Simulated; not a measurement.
# CdF2 (fluorite (111) film, 2 layers): the gap up the ladder of methods

Wanted: a ladder of band gaps for CdF2 (fluorite (111) film, 2 layers), cheapest first.

Program: an electronic-structure code. Level of theory: density functionals, hybrids and G0W0, plane waves, PAW. Results are calculated unless marked as measured.

Most raw output is cut from this account.

## (1) The structure

The cell holds 6 atoms: 4 F and 2 Cd. Its edges and angles: a = 3.810 Å, b = 3.810 Å, c = 32.100 Å, α = 90.0°, β = 90.0°, γ = 120.0°. It derives from CdF2. Vacuum lies along c.

The structure was relaxed with LDA (ions only). The runs that relaxed it are not among those shown. The default PAW set here is soft_2. Its files were made with PBE. The Coulomb interaction is cut off across the vacuum.

## (2) LDA on the 6×6×1 mesh

The cheap functional maps the bands first; the places of the edges decide which points the dearer methods must see.

This step: DFT, LDA, plane waves, PAW.

Contents of input.yaml:

```yaml
crystal:
  lattice:
    - [3.809891337, 0.0, 0.0]
    - [-1.9049456685, 3.2994626835, 0.0]
    - [0.0, 0.0, 32.1]
  atoms:
    - { symbol: F, position: [0.6666666667, 0.3333333333, 0.5239736526] }
    - { symbol: Cd, position: [0.0, 0.0, 0.5466191517] }
    - { symbol: F, position: [0.3333333333, 0.6666666667, 0.5690935133] }
    - { symbol: F, position: [0.3333333333, 0.6666666667, 0.4309064867] }
    - { symbol: Cd, position: [0.6666666667, 0.3333333333, 0.4533808483] }
    - { symbol: F, position: [0.0, 0.0, 0.4760263474] }
  periodic: [true, true, false]
kpoints:
  mp_grid: { grid: [6, 6, 1] }
  band_path:
    path:
      - [0, 0, 0]
      - [0.5, 0, 0]
      - [0.3333333333333, 0.3333333333333, 0]
      - [0, 0, 0]
    npoints: 10
hamiltonian:
  xc: lda
scf:
  occupations: { method: fermi_dirac, width: 0.02 }
  n_extra_bands: 6
output:
  eigenvalues: true
  forces: true
  stress: true
  write_density: true
  write_potential: true
  elf: true
  volumetric_format: npy
```

Run with:

```console
$ dft run input.yaml --threads 8 --pin off --max-ram 17510MiB --backend cpu --events-out ev --progress --plain --runs-dir out
```

The job ended after 3.3 s (8 threads of Arm Neoverse V1, shared host; peak memory 0.92 GiB).

This step gave:

```yaml
filled_bands: 34
gap: 3.195 eV
valence_top_at: M
conduction_bottom_at: Γ
least_direct_gap: 3.457 eV
cell_height: 32.10 Å
thickness_between_outer_atoms: 4.436 Å
ionisation_potential_top_face: 8.374 eV
electron_affinity_top_face: 5.179 eV
```

The gap is indirect, with the least direct gap 0.26 eV higher.

## (3) LDA+SOC on the 6×6×1 mesh

Spin-orbit coupling can split or shift the edges; a non-collinear run measures by how much.

This step: DFT, LDA with spin-orbit coupling, plane waves, PAW.

input.yaml, the sections that differ from step 2:

```yaml
kpoints:
  mp_grid: { grid: [6, 6, 1] }
  band_path:
    path: [[0.0, 0.0, 0.0], [0.5, 0.0, 0.0], [0.3333333333, 0.3333333333, 0.0]]
    npoints: 1
scf:
  occupations: { method: fixed }
  n_extra_bands: 12
magnetization:
  noncollinear: true
  spin_orbit: true
# crystal, hamiltonian, output: as in step 2
```

Wall time 14 s (8 threads); peak memory 2.3 GiB.

Numbers from this step:

```yaml
gap: 3.189 eV
valence_top_at: M
conduction_bottom_at: Γ
least_direct_gap: 3.401 eV
cell_height: 32.10 Å
thickness_between_outer_atoms: 4.436 Å
ionisation_potential_top_face: 8.369 eV
electron_affinity_top_face: 5.180 eV
```

The gap stands −0.01 eV against LDA.

## (4) HSE06 on the 6×6×1 mesh

HSE06 mixes in a quarter of exact exchange at short range. Exchange couples all pairs of k points, which makes a full band path dear, so levels are read on the mesh and at chosen points.

This step: DFT, HSE06, plane waves, PAW.

Changes to input.yaml since step 3:

```diff
@@ -19,16 +19,7 @@
 hamiltonian:
-  xc: lda
+  xc: hse06
 scf:
   occupations: { method: fixed }
-  n_extra_bands: 12
-magnetization:
-  noncollinear: true
-  spin_orbit: true
+  n_extra_bands: 6
 output:
   eigenvalues: true
-  forces: true
-  stress: true
-  write_density: true
-  write_potential: true
-  elf: true
-  volumetric_format: npy
```

Run time: 52 s. Hardware: 8 threads; peak memory 6 GiB.

This step gave:

* gap: 5.449 eV
* valence top at: M
* conduction bottom at: Γ
* least direct gap: 5.765 eV
* ionisation potential (top face): 9.314 eV
* electron affinity (top face): 3.866 eV

The gap stands +2.25 eV against LDA.

## (5) G0W0@LDA, 6×6×1 mesh, 480 empty bands, screening to 65 eV

Now the one-shot GW correction: screening in the RPA, then the self-energy of the levels asked for.

This step: G0W0 on LDA, plane waves, PAW.

Changes to input.yaml since step 4:

```diff
@@ -15,11 +15,12 @@
   mp_grid: { grid: [6, 6, 1] }
-  band_path:
-    path: [[0.0, 0.0, 0.0], [0.5, 0.0, 0.0], [0.3333333333, 0.3333333333, 0.0]]
-    npoints: 1
 hamiltonian:
-  xc: hse06
+  xc: lda
 scf:
   occupations: { method: fixed }
-  n_extra_bands: 6
-output:
-  eigenvalues: true
+  convergence: { dr2_threshold: 1.0e-10 }
+gw:
+  n_empty_bands: 480
+  ecut_chi: 65.0
+  qp_bands: [v2, c2]
+  qp_kpoints: band_edges
+  screening: { model: contour_deformation }
```

Wall time 2.6 min (8 threads); peak memory 5.2 GiB; 20 min of CPU time.

This step gave:

```
bands summed                                 : 514
plane waves in the screening matrix          : 517
G0W0 gap on the mesh                         : 6.546 eV
k of the valence top                         : 0, -0.5, 0
k of the conduction bottom                   : 0, 0, 0
starting gap on the mesh                     : 3.195 eV
least direct G0W0 gap on the computed points : 6.926 eV
```

The gap on the mesh goes from 3.20 eV to 6.55 eV, a correction of +3.35 eV. Between the two edge states, bare exchange in place of the xc potential would open the gap by 11.86 eV, and correlation takes back 8.51 eV.

## (6) Gap and cost by level

Times are wall times on 8 threads of Arm Neoverse V1, shared host, good to a factor of about two. G0W0 rows are gaps on the mesh, lowered by the amount that the mesh misses the start's edges, a rough step that assumes the same correction there, and left as they are where G0W0 moved an edge. Each GW time includes its own self-consistent start, and the row with a band path holds that path's cost.

```csv
level,mesh,"empty bands, cutoff",gap (eV),least direct gap (eV),time
LDA,6×6×1,-,3.20,3.46,3.3 s
LDA+SOC,6×6×1,-,3.19,3.40,14 s
HSE06,6×6×1,-,5.45,5.77,52 s
G0W0@LDA,6×6×1,"480, 65 eV",6.55,-,2.6 min
```

## (7) What came out

| Property | Result |
| --- | --- |
| LDA | 3.20 eV |
| LDA+SOC | 3.19 eV |
| HSE06 | 5.45 eV |
| G0W0@LDA | 6.55 eV (514 bands) |
| how G0W0 is read | gap on the mesh, lowered by the amount that the mesh misses the start's edges, a rough step that assumes the same correction there |
| known limits | not at the basis limit; coarse mesh for a sheet; d shell near the gap, gap tends to lie low; no spin-orbit coupling |

No functional comes within 0.25 eV of G0W0@LDA. Of the functionals, HSE06 lies nearest G0W0@LDA (−1.10 eV), at 0.33 times its time. Spin-orbit coupling changes the LDA gap by −0.006 eV; only rows marked SOC hold it. Bands and cutoff are finite, so the gap is not at the basis limit. The miss can reach some tenths of an eV and take either sign; the mesh is an error of its own. In a film the band edges may be surface states, so its gap need not approach the bulk's. At these cutoffs the gaps of films stand short of the band limit, often by tenths of an eV, while the trend with thickness is less touched. The mesh in the plane is coarse for a sheet; gap and any exciton binding can still move on denser ones. A d shell, filled or nearly so, lies near the gap. One-shot GW converges very slowly in bands there, not always from below, and on a semilocal start the gap tends to come out low; starts rich in exact exchange can overshoot instead.

[Paths, hosts, dates, memory and timing lines, banners, echoed tables and standing remarks are left out of the program output.]

[Logs are printed without paths, hosts, clocks, repeated set-up lines and the standing remarks that a program may print on its own settings, such as how far it seeks lower states.]

[Runs of the session that timed out or met a known fault of the program may be left out.]

[Cells called generated may have been cut or substituted from an entry of the Crystallography Open Database or the Materials Project.]

[Hosts, paths, dates, database ids (printed as entryN), source tags and the programs' standing remarks are cut or masked in the printed files.]
